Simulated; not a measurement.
# Barriers and T(E) in Si/ZnS/Ca

Wanted: barrier heights, local density of states and T(E) for Si/ZnS/Ca. The semiconductor is Si diamond(111), undoped, with its far face capped by hydrogen, and the metal is Ca fcc(111), with ZnS wurtzite(0001) between them (whole bilayers). After relaxation the nearest pair at the metal is Ca–Zn at 3.13 Å, along the normal. The common net has a side of 3.868 Å, which strains the semiconductor by +0.0 %, the layer between by +0.5 % and the metal by -0.9 %, against typed lattice constants near PBE's. The first steps treat the bulk crystals alone.

Program: an electronic-structure code. Level of theory: PBE DFT, plane waves, PAW files, in the first sound run; inputs show where later runs differ. Results are calculated unless marked as measured.

**1. The starting structure**

The structure is cubic, space group Fd-3m (No. 227). The conventional cell has a = 5.470 Å, b = 5.470 Å, c = 5.470 Å, α = 90.00°, β = 90.00°, γ = 90.00°. Nearest to Si lie 4 Si at 2.37 Å.

**2. Layer spacing of the electrode, 6 atoms, electrode Si diamond(111)**

The electrode is held to the junction's net and relaxed along the normal; its spacing is used for the ideal lead layers.

Input file input.yaml:

```yaml
crystal:
  lattice:
    - [3.868, 0.0, 0.0]
    - [-1.934, 3.3497862618, 0.0]
    - [0.0, 0.0, 9.474102032]
  atoms:
    - { symbol: Si, position: [0.0, 0.0, 0.0] }
    - { symbol: Si, position: [0.0, 0.0, 0.25] }
    - { symbol: Si, position: [0.3333333333, 0.6666666667, 0.3333333333] }
    - { symbol: Si, position: [0.3333333333, 0.6666666667, 0.5833333333] }
    - { symbol: Si, position: [0.6666666667, 0.3333333333, 0.6666666667] }
    - { symbol: Si, position: [0.6666666667, 0.3333333333, 0.9166666667] }
kpoints:
  mp_grid: { grid: [12, 12, 3] }
scf:
  occupations: { method: fermi_dirac, width: 0.1 }
  max_iter: 150
hamiltonian:
  xc: pbe
relax:
  f_tol: 0.01
  max_steps: 40
  cell: { fix: [a, b, angles] }
```

Run with:

```
> dft run input.yaml --threads 4 --pin off --max-ram 10240MiB --backend cpu --events-out ev --progress --plain --runs-dir out
```

Numbers of over 12 decimals in the logs are rounded to 6 here.

Log:

```text
Engine: dft, aarch64-unknown-linux-gnu
Pseudopotentials: kind: paw
Pseudopotential: Si, paw, valence charge 4, recommended cutoff 420 eV (normal), Si.paw
Functional definition: PBE
  parameter kappa = 0.804
  parameter beta = 0.066725
  exchange = pbe_x(kappa = kappa, mu = beta*pi^2/3)
  correlation = pbe_c(beta = beta)
Crystal: 6 atoms, lattice volume = 122.756 Å³
Basis set: ecut = 420 eV, 2431 PW (Γ), exchange–correlation on 54×54×128 points (8 copies of the dense FFT grid, shifted against one another)
Bands: 18, of which v1, the nominal top of the filled ones, is band 12 counted from 1 (11 counted from 0)
Symmetry: 36 space group operations
Space group: R-3m (ITA 166), of the structure as read, at distance tolerance 5.0e-5 Å
k-points: 50 of 432
Non-local potential: Si, projectors of the file, l = 0: 2, l = 1: 2, l = 2: 2
PAW form: soft (Blöchl's): semilocal exchange-correlation on the pseudo side does not see the compensation charge
PAW one-centre angular grid: Si, 110 points (default); XC on 64 Gauss nodes
Initial density: superposition of atomic densities (neutral atoms: chi_scale 0, normalization atom), corrected by the library's trained network
Initial wavefunctions: pseudopotential atomic-orbital guess
Functional: x = pbe(κ = 0.804, μ = 0.219515), c = pbe(β = 0.066725)
SCF iter   1: F=—  HF=-3814.860064 eV  |F-HF|=—  |Δ(HF+E_count)|=         —  Δρ=1.29e-3  dr2=1.36e-3  ethr=1.77e-3  ⟨swp⟩=6.6  Hψ=5602  notcnv=0
preconditioner: auto → Resta (q_TF=auto, 2.079 Å⁻¹)  ε∞=5.4  [insulator: Δε(μ)=0.737 eV  Ē_g=7.830 eV  σ=0.100 eV  W_gap=0.95  n_scr=24 (ndim 8)  ℏωp=16.4 eV  f_vac=0.000  D(μ)=0.04/eV (n_scr^D=0)  ε∞_Penn≈5.4]
SCF iter   2: F=—  HF=-3814.861012 eV  |F-HF|=—  |Δ(HF+E_count)|=   9.48e-4  Δρ=6.96e-4  dr2=4.14e-4  ethr=5.68e-6  ⟨swp⟩=2.3  Hψ=1814  notcnv=0
SCF iter   3: F=—  HF=-3814.861168 eV  |F-HF|=—  |Δ(HF+E_count)|=   1.56e-4  Δρ=8.37e-5  dr2=1.12e-5  ethr=1.73e-6  ⟨swp⟩=2.0  Hψ=1500  notcnv=0
SCF iter   4: F=—  HF=-3814.861179 eV  |F-HF|=—  |Δ(HF+E_count)|=   1.07e-5  Δρ=2.15e-5  dr2=9.43e-7  ethr=4.66e-8  ⟨swp⟩=2.0  Hψ=1500  notcnv=0
iter 5 did not close the SCF: its close was put off for the readings that it lacked (scf_convergence_deferred on its scf_iter line)
SCF iter   5: F=-3814.861179 eV  HF=-3814.861179 eV  |F-HF|=2.62e-8  |Δ(HF+E_count)|=   9.27e-7  Δρ=4.84e-6  dr2=1.59e-8  ethr=3.93e-9  ⟨swp⟩=2.0  Hψ=1496  notcnv=0
SCF iter   6: F=-3814.861179 eV  HF=-3814.861179 eV  |F-HF|=8.73e-11  |Δ(HF+E_count)|=   3.07e-8  Δρ=1.61e-6  dr2=2.12e-9  ethr=6.62e-11  ⟨swp⟩=2.1  Hψ=3020  notcnv=0
SCF 1 converged in 6 iterations: F = -3814.861179 eV  dr2 = 2.12e-9
  greatest PAW one-centre occupation: 0.633 electrons in one spin orbital (limit 2), on the Si atom at site 5 (counted from 0), in its partial waves of l = 0
relax step   1: F+E_penalty+E_count = -3814.86117947 eV  Δ(F+E_penalty+E_count) = +0.000e0 eV  max|allowed force component| = 7.205e-4 eV/Å  Δτ_max = 0.0000 Å  P = +0.003 GPa  Ω = 122.756 Å³  fix = [a, b, alpha, beta, gamma]  reactions: a +0.005, b +0.005 GPa  (6 SCF iters, dr2 threshold 1.00e-7 eV, accepted)
Initial density: handed on by an earlier stage of this run
Initial wavefunctions: pseudopotential atomic-orbital guess (no wavefunctions were taken with the density)
iter 1 solved again at ethr=5.58e-8 eV; its pass at ethr=3.10e-3 eV (dr2=1.34e-5 eV) is discarded
SCF iter   1: F=—  HF=-3814.861177 eV  |F-HF|=—  |Δ(HF+E_count)|=         —  Δρ=1.44e-6  dr2=1.24e-9  ethr=5.58e-8  ⟨swp⟩=3.2  Hψ=8277  notcnv=0
eigensolver tolerance schedule: the retry pair's looser diagonalisation over-reported the residual by 10807.10 of it (diagonalisation noise at 0.24 of the residual, at the tolerance the schedule requests for it); recorded, not acted on — ethr = c·dr2/N_el stays at c = 1.0e-1
preconditioner: auto → Resta (q_TF=auto, 2.079 Å⁻¹)  ε∞=5.4  [insulator: Δε(μ)=0.739 eV  Ē_g=7.831 eV  σ=0.100 eV  W_gap=0.95  n_scr=24 (ndim 8)  ℏωp=16.4 eV  f_vac=0.000  D(μ)=0.04/eV (n_scr^D=0)  ε∞_Penn≈5.4]
SCF iter   2: F=—  HF=-3814.861179 eV  |F-HF|=—  |Δ(HF+E_count)|=   2.01e-6  Δρ=1.12e-6  dr2=1.09e-9  ethr=5.16e-12  ⟨swp⟩=3.2  Hψ=2074  notcnv=0
SCF iter   3: F=—  HF=-3814.861179 eV  |F-HF|=—  |Δ(HF+E_count)|=  1.04e-10  Δρ=4.08e-7  dr2=1.47e-10  ethr=4.54e-12  ⟨swp⟩=2.0  Hψ=1247  notcnv=0
SCF iter   4: F=-3814.861179 eV  HF=-3814.861179 eV  |F-HF|=4.55e-13  |Δ(HF+E_count)|=  3.73e-11  Δρ=1.72e-8  dr2=1.75e-13  ethr=1.00e-12  ⟨swp⟩=4.0  Hψ=2906  notcnv=0
SCF 2 converged in 4 iterations: F = -3814.861179 eV  dr2 = 1.75e-13
relax step   2: F+E_penalty+E_count = -3814.86117947 eV  Δ(F+E_penalty+E_count) = -2.879e-10 eV  max|allowed force component| = 7.204e-4 eV/Å  Δτ_max = 0.0000 Å  P = +0.003 GPa  Ω = 122.756 Å³  fix = [a, b, alpha, beta, gamma]  reactions: a +0.005, b +0.005 GPa  stress off target by 1.20e-3 GPa on what of the cell is left free  SCF on the basis re-selected at this cell (its energy is not comparable with the rows above)  (4 SCF iters)
basis re-selected at this cell: Δ(F+E_penalty+E_count) = -2.879e-10 eV, ΔP = +0.000 GPa vs the last step (what re-selecting the basis moved, of the pressure what is left beyond the Pulay correction that the steps carried, after the strain that the cell walked since its last selection, with what the two solves' SCF thresholds leave and, on support functions, any second-order correction that the steps lacked; it is no  [...]
SCF converged after 4 iterations
Free energy (F): -3814.861179 eV
Harris-Foulkes:  -3814.861179 eV  (|F-HF|=4.55e-13)
Internal energy: -3814.858964 eV  (E = F + TS)
E sigma→0 (E₀):  -3814.860071 eV
Entropy (-TS):   -0.002216 eV (-0.369 meV/atom)
Fermi energy:    6.322458 eV
--- Per-component energies (eV) ---
  E_band       = 24.043848
  E_kinetic    = 240.400167
  E_local      = -168.417913  (includes V_loc(G=0)·N_el)
  E_nonlocal   = 155.251767
  E_hartree    = 45.515315
  E_xc         = -330.364243
  E_vxc        = -279.456073  (∫ρ·V_xc dr)
  E_paw        = -3076.584018  (= ΣΔE_a)
  E_vpaw       = -14.764767  (= ΣTr[D̂ρ^β])
  E_aug_tail   = 0.000038  (compensation charges beyond the density's cutoff)
  E_ewald      = -680.660077
  E_smearing   = -0.002216  (= −TS)
  E_closure    = 0.000000  (closes the sum)
  Σ components = -3814.861179   (vs F -3814.861179, Δ=0.00e0)
--- Forces (eV/Å), atoms counted from 1 ---
  atom   1  Si    -0.00000000     0.00000000    -0.00072036
  atom   2  Si    -0.00000000    -0.00000000     0.00072036
  atom   3  Si    -0.00000000     0.00000000    -0.00072036
  atom   4  Si    -0.00000000    -0.00000000     0.00072036
  atom   5  Si     0.00000000     0.00000000    -0.00072036
  atom   6  Si     0.00000000    -0.00000000     0.00072036
  max |Σ_I F_I| component: 4.32e-17 eV/Å
--- Stress (GPa, compression-positive) ---
        0.004993      -0.000000       0.000000
       -0.000000       0.004993      -0.000000
        0.000000       0.000000      -0.001198
  P = ⅓ Tr σ = 0.0029 GPa (0.029 kbar)
--- Relaxed structure (1 steps of the walk, 1 accepted, 1 SCFs on fresh bases) ---
  F+E_penalty+E_count = -3814.86117947 eV   max|allowed force component| = 7.204e-4 eV/Å   (the final SCF, on the basis selected at the relaxed cell)
  cell:  # Å, volume = 122.7557 Å³
    - [3.868000, 0.0, 0.0]
    - [-1.934000, 3.349786, 0.0]
    - [0.0, 0.0, 9.474102032]
  atoms:
    - { symbol: Si, position: [0.0, 0.0, 0.0] }
    - { symbol: Si, position: [0.0, 0.0, 0.250000] }
    - { symbol: Si, position: [0.333333, 0.666667, 0.333333] }
    - { symbol: Si, position: [0.333333, 0.666667, 0.583333] }
    - { symbol: Si, position: [0.666667, 0.333333, 0.666667] }
    - { symbol: Si, position: [0.666667, 0.333333, 0.916667] }
```

Elapsed: 3.9 s, on 4 threads of Arm Neoverse V1, shared host; peak memory 0.44 GiB; 13 s of CPU time.

Little changed from the start: no atom moved by 0.005 Å and no cell edge by 0.1 %.

Numbers from this step:

```yaml
free_energy: -3814.8612 eV
fermi_energy: 6.322 eV
pressure: 0.002930 GPa
```

**3. Layer spacing of the electrode, 3 atoms, electrode Ca fcc(111)**

System of this step: Ca. Symmetry: R-3m, No. 166, trigonal system. The conventional cell has a = 3.868 Å, b = 3.868 Å, c = 9.621 Å, α = 90.00°, β = 90.00°, γ = 120.00°. Nearest to Ca lie 12 Ca at 3.87 to 3.91 Å.

The electrode is held to the junction's net and relaxed along the normal; its spacing is used for the ideal lead layers.

input.yaml, the sections that differ from step 2:

```yaml
crystal:
  lattice:
    - [3.868, 0.0, 0.0]
    - [-1.934, 3.3497862618, 0.0]
    - [0.0, 0.0, 9.6213263507]
  atoms:
    - { symbol: Ca, position: [0.0, 0.0, 0.0] }
    - { symbol: Ca, position: [0.3333333333, 0.6666666667, 0.3333333333] }
    - { symbol: Ca, position: [0.6666666667, 0.3333333333, 0.6666666667] }
# kpoints, scf, hamiltonian, relax: as in step 2
```

Log:

```text
[...]
Crystal: 3 atoms, lattice volume = 124.663 Å³
Basis set: ecut = 420 eV, 2493 PW (Γ), exchange–correlation on 54×54×144 points (8 copies of the dense FFT grid, shifted against one another)
Bands: 19, of which v1, the nominal top of the filled ones, is band 15 counted from 1 (14 counted from 0)
Symmetry: 36 space group operations
[...]
k-points: 50 of 432
[...]
SCF iter   1: F=—  HF=-5450.639097 eV  |F-HF|=—  |Δ(HF+E_count)|=         —  Δρ=7.35e-4  dr2=6.05e-4  ethr=1.77e-3  ⟨swp⟩=8.3  Hψ=11268  notcnv=0
automatic band count: the SCF goes on with 23 bands, as 19 were too few: the levels above may hold too much charge
[...]
SCF iter   2: F=—  HF=-5450.640375 eV  |F-HF|=—  |Δ(HF+E_count)|=   1.28e-3  Δρ=3.99e-4  dr2=1.55e-4  ethr=2.02e-6  ⟨swp⟩=2.5  Hψ=2380  notcnv=0
[...]
SCF iter   6: F=-5450.640594 eV  HF=-5450.640594 eV  |F-HF|=2.03e-10  |Δ(HF+E_count)|=   3.45e-9  Δρ=2.59e-6  dr2=1.42e-8  ethr=3.33e-10  ⟨swp⟩=4.0  Hψ=3063  notcnv=0
SCF 1 converged in 6 iterations: F = -5450.640594 eV  dr2 = 1.42e-8
[...]
relax step   1: F+E_penalty+E_count = -5450.64059404 eV  Δ(F+E_penalty+E_count) = +0.000e0 eV  max|allowed force component| = 1.152e-26 eV/Å  Δτ_max = 0.0000 Å  P = +0.269 GPa  Ω = 124.663 Å³  fix = [a, b, alpha, beta, gamma]  reactions: a +0.495, b +0.495 GPa  (6 SCF iters, dr2 threshold 1.00e-7 eV, accepted)
Crystal: 3 atoms, lattice volume = 124.388 Å³
Basis set: ecut = 420 eV, 2481 PW (Γ), exchange–correlation on 54×54×144 points (8 copies of the dense FFT grid, shifted against one another)
Bands: 23, of which v1, the nominal top of the filled ones, is band 15 counted from 1 (14 counted from 0)
[...]
SCF iter   3: F=-5450.640847 eV  HF=-5450.640847 eV  |F-HF|=1.92e-9  |Δ(HF+E_count)|=   3.65e-7  Δρ=4.76e-6  dr2=4.52e-8  ethr=2.81e-10  ⟨swp⟩=2.6  Hψ=3958  notcnv=0
SCF 2 converged in 3 iterations: F = -5450.640847 eV  dr2 = 4.52e-8
relax step   2: F+E_penalty+E_count = -5450.64084682 eV  Δ(F+E_penalty+E_count) = -2.528e-4 eV  max|allowed force component| = 1.359e-26 eV/Å  Δτ_max = 0.0000 Å  P = +0.309 GPa  Ω = 124.388 Å³  energy of the carried Pulay correction = +1.088e-5 eV  fix = [a, b, alpha, beta, gamma]  reactions: a +0.512, b +0.512 GPa  (3 SCF iters, dr2 threshold 8.43e-8 eV, accepted)
Crystal: 3 atoms, lattice volume = 124.074 Å³
[...]
SCF iter   4: F=-5450.640954 eV  HF=-5450.640954 eV  |F-HF|=4.66e-10  |Δ(HF+E_count)|=   2.28e-9  Δρ=1.37e-6  dr2=3.19e-9  ethr=7.99e-11  ⟨swp⟩=3.9  Hψ=3000  notcnv=0
SCF 3 converged in 4 iterations: F = -5450.640954 eV  dr2 = 3.19e-9
relax step   3: F+E_penalty+E_count = -5450.64095424 eV  Δ(F+E_penalty+E_count) = -1.074e-4 eV  max|allowed force component| = 1.011e-26 eV/Å  Δτ_max = 0.0000 Å  P = +0.354 GPa  Ω = 124.074 Å³  energy of the carried Pulay correction = +2.335e-5 eV  fix = [a, b, alpha, beta, gamma]  reactions: a +0.531, b +0.531 GPa  (4 SCF iters, dr2 threshold 2.40e-8 eV, accepted)
[...]
SCF iter   5: F=-5450.640932 eV  HF=-5450.640932 eV  |F-HF|=1.82e-12  |Δ(HF+E_count)|=  3.64e-12  Δρ=2.89e-8  dr2=9.89e-13  ethr=1.00e-12  ⟨swp⟩=5.1  Hψ=3893  notcnv=0
SCF 4 converged in 5 iterations: F = -5450.640932 eV  dr2 = 9.89e-13
relax step   4: F+E_penalty+E_count = -5450.64093152 eV  Δ(F+E_penalty+E_count) = +2.271e-5 eV  max|allowed force component| = 1.673e-29 eV/Å  Δτ_max = 0.0000 Å  P = +0.354 GPa  Ω = 124.074 Å³  fix = [a, b, alpha, beta, gamma]  reactions: a +0.531, b +0.531 GPa  stress off target by 1.37e-3 GPa on what of the cell is left free  SCF on the basis re-selected at this cell (its energy is not comparable with the rows above)  (5 SCF iters)
basis re-selected at this cell: Δ(F+E_penalty+E_count) = +2.271e-5 eV, ΔP = -0.000 GPa vs the last step (what re-selecting the basis moved, of the pressure what is left beyond the Pulay correction that the steps carried, after the strain that the cell walked since its last selection, with what the two solves' SCF thresholds leave and, on support functions, any second-order correction that the steps lacked; it is no m [...]
SCF converged after 5 iterations
Free energy (F): -5450.640932 eV
[...]
Internal energy: -5450.521761 eV  (E = F + TS)
E sigma→0 (E₀):  -5450.581346 eV
Entropy (-TS):   -0.119171 eV (-39.724 meV/atom)
Fermi energy:    5.092611 eV
[...]
--- Stress (GPa, compression-positive) ---
        0.530914      -0.000000      -0.000000
       -0.000000       0.530914      -0.000000
       -0.000000      -0.000000       0.001369
  P = ⅓ Tr σ = 0.3544 GPa (3.544 kbar)
--- Relaxed structure (3 steps of the walk, 3 accepted, 1 SCFs on fresh bases) ---
[...]
cell:  # Å, volume = 124.0740 Å³
    - [3.868000, 0, 0]
    - [-1.934000, 3.349786, 0]
    - [0, 0, 9.575845]
  atoms:
    - { symbol: Ca, position: [0, 0, 0] }
    - { symbol: Ca, position: [0.333333, 0.666667, 0.333333] }
    - { symbol: Ca, position: [0.666667, 0.333333, 0.666667] }
```

Elapsed: 6.5 s, on 4 threads; peak memory 0.46 GiB; 24 s of CPU time.

The steps of the relaxation:

```csv
step,energy less that of the first step (eV),largest force component (eV/Å),pressure (GPa),volume (Å³)
1,0.0000,0.0000,0.27,124.66
2,-0.0003,0.0000,0.31,124.39
3,-0.0004,0.0000,0.35,124.07
4*,-0.0003,0.0000,0.35,124.07
```

Relaxation steps marked * repeat the geometry before them on a plane-wave basis chosen anew for their cell, so energy and pressure can jump there.

The run keeps the 36 symmetry operations that it works with, so distortions that break them were not tested.

| conventional cell, symmetrised | before | after | change |
| --- | --- | --- | --- |
| a (Å) | 3.868 | 3.868 | -0.0 % |
| b (Å) | 3.868 | 3.868 | -0.0 % |
| c (Å) | 9.621 | 9.576 | -0.5 % |
| volume (Å³/atom) | 41.55 | 41.36 | -0.5 % |

The relaxed structure:

```cif
data_structure
_symmetry_space_group_name_H-M 'P 1'
_symmetry_Int_Tables_number 1
_cell_length_a 3.8680
_cell_length_b 3.8680
_cell_length_c 9.5758
_cell_angle_alpha 90.000
_cell_angle_beta 90.000
_cell_angle_gamma 120.000
_cell_volume 124.07
loop_
_atom_site_label
_atom_site_type_symbol
_atom_site_fract_x
_atom_site_fract_y
_atom_site_fract_z
_atom_site_occupancy
Ca1 Ca 0.00000 0.00000 0.00000 1
Ca2 Ca 0.33333 0.66667 0.33333 1
Ca3 Ca 0.66667 0.33333 0.66667 1
```

This step gave:

```
free energy  : -5450.6409 eV
Fermi energy : 5.093 eV
pressure     : 0.3544 GPa
```

The cell shrank by 0.5 % in volume.

(Part 1 of 5 ends here.)

[Logs are printed without paths, hosts, clocks, repeated set-up lines and the standing remarks that a program may print on its own settings, such as how far it seeks lower states.]

[Hosts, paths, dates, database ids (printed as entryN), source tags and the programs' standing remarks are cut or masked in the printed files.]
